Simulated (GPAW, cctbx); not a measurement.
## K2WBr6: deformation density and structure factors from DFT

Question: by how much does bonding change the X-ray structure factors of K2WBr6, how firmly does DFT give the change, and what does a routine refinement make of it?

The start was made by putting kin elements into a known structure type; the compound need not exist, or be stable, in this form. All numbers below are calculated.

## Step 1: Find the equilibrium geometry

The density hangs on the geometry, so cell and atoms are relaxed first, with the symmetry held. The cutoff is set higher than for the density because stress converges slowly with plane waves.

Settings: GPAW 26.7.0, PBE, 570 eV, 3×3×3 k-points, Fermi–Dirac width 0.05 eV, BFGS to 0.03 eV/Å.

```text
cell
1.0
     0.000000000    5.168500000    5.168500000
     5.168500000    0.000000000    5.168500000
     5.168500000    5.168500000    0.000000000
W Br K
1 6 2
Direct
0.000000000 0.000000000 0.000000000
0.759300000 0.240700000 0.240700000
0.240700000 0.759300000 0.759300000
0.240700000 0.759300000 0.240700000
0.759300000 0.759300000 0.240700000
0.240700000 0.240700000 0.759300000
0.759300000 0.240700000 0.759300000
0.750000000 0.750000000 0.750000000
0.250000000 0.250000000 0.250000000
```

```console
$ OMP_NUM_THREADS=1 mpirun -n 4 gpaw python run.py > gpaw.log
```

```text
BFGS:    0      -32.662642        0.654666
BFGS:    1      -32.703322        0.482283
BFGS:    2      -32.761142        0.142961
BFGS:    3      -32.762390        0.120475
...
BFGS:    7      -32.788199        0.154741
BFGS:    8      -32.794381        0.070461
BFGS:    9      -32.795512        0.010369
cell  7.4657 7.4657 7.4657  60.00 60.00 60.00
volume 294.231 A^3, largest force 0.010 eV/A, largest stress 0.05 GPa
```

After 9 steps the volume has changed by +6.6 % and the energy by -0.133 eV; the largest stress left is 0.05 GPa. It took 2.2 min on 4 cores of Intel(R) Xeon(R) Platinum 8488C (Sapphire Rapids) (shared host), peak memory 1.6 GiB.

Relaxed structure: Fm-3m (no. 225), a = 10.5580 Å, b = 10.5580 Å, c = 10.5580 Å, α = 90.00°, β = 90.00°, γ = 90.00°.

| atom | mult. | x | y | z |
| --- | --- | --- | --- | --- |
| W1 | 4 | 0 | 0 | 0 |
| Br1 | 24 | 0.2408 | 0 | 0 |
| K1 | 8 | 1/4 | 1/4 | 3/4 |

## Step 2: The all-electron density

X-rays see the whole electron density, so the PAW density is rebuilt with its core regions. Subtracting spherical free atoms from the same code cancels the cores and leaves the deformation density Δρ, the part due to bonding.

Settings: PBE, 450 eV, 3×3×3 k-points, Fermi–Dirac width 0.05 eV; primitive cell of 9 atoms.

```console
$ OMP_NUM_THREADS=1 mpirun -n 4 gpaw python run.py > gpaw.log
```

```text
|iter:   1|       0s |  -33.213422 | -0.37 |       |
|iter:   2|       2s |  -33.090258 | -1.87 | -1.31 |
|iter:   3|       3s |  -32.772868 | -2.10 | -1.38 |
...
|iter:   8|       9s |  -32.703981c| -6.33 | -3.85 |
|iter:   9|      11s |  -32.703981c| -7.12 | -4.49c|
|iter:  10|      12s |  -32.703981c| -7.70c| -5.13c|
```

```text
grid (80, 80, 80)  electrons 322.000  moved by bonding 1.457 e
deformation density beyond 0.5 A of the nuclei: max 0.107, min -0.146 e/A^3
atom        x       y       z   Voronoi charge  moment
W 1    0.0000  0.0000  0.0000      0.256       0.00
Br2    0.7592  0.2408  0.2408     -0.119       0.00
Br3    0.2408  0.7592  0.7592     -0.119       0.00
Br4    0.2408  0.7592  0.2408     -0.119       0.00
Br5    0.7592  0.7592  0.2408     -0.119       0.00
Br6    0.2408  0.2408  0.7592     -0.119       0.00
Br7    0.7592  0.2408  0.7592     -0.119       0.00
K 8    0.7500  0.7500  0.7500      0.229       0.00
K 9    0.2500  0.2500  0.2500      0.229       0.00
mean inner potential of superposed free atoms 11.718 V
total magnetic moment 0.000 muB
```

Deformation density in a plane through the shortest contact of the W atom at the origin, in 0.01 e/Å³ (clipped at ±99); x from -1.6 to 4.1 Å, y from 2.4 down to -2.4 Å:

```text
  0   1   2  -2   .   .   1   2   0   0  -1  -1  -1   0   1   2
  0   0   1  -2  -6  -4   0   1   0   0  -1   0   0   0   0   1
  0   0   2   7   9   8   4   1   0   0   0   0   0   0   0   0
  0   0   1   3   5   4   1   0   0   0   1   2   1   0   0   0
  3   1  -3  -5 -11  -7  -4  -1   3   2   0   3   3   0  -1  -1
  7   4  -6   1   .   0  -5   0   8   1  -4   .   1  -2  -2  -1
  9   6 -10 -10   .   . -13   0  11   0   .   .   0  -3  -2  -1
  7   4  -6   2   .   0  -5   0   8   1  -4   .   2  -2  -2  -1
  3   1  -3  -5 -11  -7  -4  -1   3   2   0   3   3   0  -1  -1
  0   0   0   3   5   4   1   0   0   0   1   2   1   0   0   0
  0   0   2   7   9   8   4   1   0   0   0   0   0   0   0   0
  0   0   1  -2  -6  -4   0   1   0   0  -1   0   0   0   0   1
  0   1   2  -2   .   .   1   2   0   0  -1  -1  -1   0   1   2
```

Atoms in or within 0.15 Å of the plane: W (0.0, 0.0), Br (2.5, 0.0) Å. Dots mark points within about 0.45 Å of a nucleus; large values next to them are atomic features.

Br gains most (-0.12 e) and W loses most (+0.26 e); Br is the most electronegative element, but the order of the others doesn't follow electronegativity. Such charges fall far short of formal ones, since overlapping free atoms already put density on their neighbours. Along the shortest contact from the W atom at the map's origin, W–Br at 2.54 Å, Δρ is +0.07 e/Å³ at the midpoint and highest, +0.11, 1.46 Å from W (points within 0.5 Å of a nucleus left out): little sits at the middle, as in a polar contact, whose build-up shifts to the more electronegative atom. Point values carry grid noise of about 0.01 e/Å³. The run needed 10 iterations, 30 s.

## Step 3: Structure factors

The Fourier components of Δρ, added to those of the free atoms, give the static X-ray structure factors; the Mott–Bethe relation turns them into the Fourier components V of the potential that fast electrons feel.

```text
static structure factors of the conventional cell: F in electrons, V (Mott-Bethe) in volts
   h  k  l      d  |F| table  |F| free   |F| DFT   change   |V| free  |V| DFT  change %
   1  1  1  6.0957   330.253   330.144   330.429    0.285     2.105    2.063     -2.0
   0  2  0  5.2790   408.834   408.424   409.204    0.780     1.895    1.810     -4.5
   0  2  2  3.7328   151.518   151.445   149.935   -1.510     1.103    1.184      7.4
   1  3  1  3.1834   248.877   248.747   248.540   -0.207     1.233    1.241      0.7
   2  2  2  3.0478   559.344   559.870   562.005    2.135     4.721    4.643     -1.6
   0  4  0  2.6395  1036.635  1036.921  1037.489    0.568     6.609    6.594     -0.2
   1  3  3  2.4222   184.806   184.465   183.646   -0.820     0.704    0.723      2.7
   0  4  2  2.3608   353.044   352.819   352.552   -0.267     1.423    1.429      0.4
   2  4  2  2.1551   129.333   128.886   129.271    0.385     0.640    0.633     -1.1
   1  5  1  2.0319   319.980   319.551   319.474   -0.077     1.430    1.432      0.1
   3  3  3  2.0319   129.768   129.280   128.281   -0.998     0.343    0.359      4.7
   0  4  4  1.8664   914.237   913.799   912.929   -0.870     4.873    4.885      0.2
   1  5  3  1.7846   261.192   260.681   260.341   -0.341     1.031    1.035      0.4
   2  4  4  1.7597   321.757   321.094   320.632   -0.462     1.083    1.088      0.5
```

The largest X-ray change is +2.13 e on 222, 0.4 % of |F|. For electrons V goes as (Z − F)/g², so a change of F counts against Z − F, which is small at low angle and wherever the atoms' terms cancel: |V| of 022 moves by +7.4 % (1.10 to 1.18 V) against -1.0 % in |F|. The last three rows still change by up to 0.87 e; the table stops while the angles are still low. The tabulated Hartree–Fock atoms differ from the free DFT atoms by up to 0.66 e, so the choice of reference atom matters too.

## Step 4: How cheap can the run be?

Cutoff and k-mesh: one is changed at a time, to find what the result needs.

| run | ΔF 222 (e) | ΔF 022 (e) | ΔF 333 (e) | q(Br) (e) | moved (e) | time |
| --- | --- | --- | --- | --- | --- | --- |
| 450 eV 3×3×3 | +2.135 | -1.510 | -0.998 | -0.119 | 1.457 | 30 s |
| 250 eV 3×3×3 | +2.083 | -1.572 | -1.004 | -0.121 | 1.383 | 13 s |
| 350 eV 3×3×3 | +2.126 | -1.523 | -0.999 | -0.122 | 1.413 | 26 s |
| 750 eV 3×3×3 | +2.142 | -1.509 | -0.997 | -0.119 | 1.446 | 42 s |
| 450 eV 1×1×1 | +3.307 | -2.030 | -0.931 | -0.155 | 1.884 | 14 s |
| 450 eV 2×2×2 | +2.184 | -1.530 | -1.003 | -0.120 | 1.468 | 15 s |

Within 0.04 e of the base on all three: 350 eV 3×3×3 and 750 eV 3×3×3. The largest error, 1.172 e, comes with 450 eV 1×1×1. The moved charge is off by up to 29 % among these runs. Times are from shared hosts.

## Step 5: Refining ordinary atoms against data with bonding

Routine crystallography fits spherical atoms. To see the bias, intensities are simulated from tabulated atoms plus the DFT change ΔF, so that bonding alone can misfit (19338 reflections of the full sphere, merged to the counts below, to 0.4 Å, 1 % proportional noise plus counting noise, assumed isotropic U as listed, Δρ smeared by the mean U) and refined with cctbx over different ranges.

```
                    range  data      R1  GooF  U W1 (true 0.0041)  U Br1 (true 0.0055)  U K1 (true 0.0068)  largest shift (Å)  Δρ max, min (e/Å³)
                 all data   546  0.0031  1.01              0.0041               0.0055              0.0068             0.0000         0.28, -0.27
 low resolution, d > 0.84    78  0.0023  1.22              0.0041               0.0055              0.0069             0.0003         0.14, -0.09
     high order, d < 0.75   443  0.0035  0.96              0.0041               0.0055              0.0068             0.0000         0.22, -0.29
occupancies free, d > 0.7   125  0.0022  1.15              0.0041               0.0055              0.0068             0.0001         0.19, -0.11
```

With all data GooF is 1.01, so at this noise the bonding hardly shows; the top residual peak lies 1.11 Å from K and 2.92 Å from Br. No U is off by more than 3 s.u. at low resolution. With W1 held at 1 and the scale free, the other occupancies refine to Br1 1.000(0.001) and K1 1.001(0.002), within three s.u. of full.

## Step 6: Answer

Bonding moves 1.46 e in the primitive cell of K2WBr6 and changes the structure factors of the conventional cell in the table above by at most 2.13 e (222, 0.4 %), and among reflections above 2 % of the strongest by up to 1.0 % (022). The shortest bond, W–Br, has Δρ = +0.07 e/Å³ at its midpoint, low for a shared bond; with the charge transfer this is a polar contact. Within 0.04 e of the base on all three: 350 eV 3×3×3 and 750 eV 3×3×3. The largest error, 1.172 e, comes with 450 eV 1×1×1. The moved charge is off by up to 29 % among these runs. With all data GooF is 1.01, so at this noise the bonding hardly shows. Limits: static density, frozen cores, no spin–orbit coupling.

[Outputs are excerpts: Python notices, other lines and further rows are left out; steps that failed or that the build refused (PBEsol, TPSS) are not shown.]

[Logs are printed without paths, hosts, clocks, repeated set-up lines and the standing remarks that a program may print on its own settings, such as how far it seeks lower states.]
